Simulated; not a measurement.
Computed results, one entry a study.

```
! title: A hypothetical structure for LiZnCl3
! method: DFT, PBEsol, plane-wave PAW, files of the set soft_1, scalar-relativistic, no spin, cell and ions relaxed at zero pressure; PAW set soft_1 (and 1 further level or step)
! program: unnamed code
! settings of one run: cutoff 420 eV, 5×5×5 k-mesh, Fermi-Dirac occupations, smearing width 0.05 eV, PAW set soft 1
! cost: 2 runs, 4.8 min in all on 4 threads of Arm Neoverse V1, shared host (the runs of this entry)
! space group, relaxed: Pm
! conventional cell: a = 6.193, b = 3.643, c = 6.573 Å; α = 90.0°, β = 92.9°, γ = 90.0°
! volume per atom: 29.62 Å³ (guess 26.95)
CELL_PARAMETERS angstrom
6.57171 0.00983 -0.12521
-0.00280 3.64241 0.05490
-0.19244 -0.09358 6.18928
ATOMIC_POSITIONS crystal
Zn 0.63412 0.48992 0.43564
Cl 0.45883 0.99006 0.56023
Cl 0.92431 0.48968 0.64096
Cl 0.64671 0.48992 0.07954
Li 0.76893 0.98982 0.85123
```

[Logs are printed without paths, hosts, clocks, repeated set-up lines and the standing remarks that a program may print on its own settings, such as how far it seeks lower states.]

[Hosts, paths, dates, database ids (printed as entryN), source tags and the programs' standing remarks are cut or masked in the printed files.]
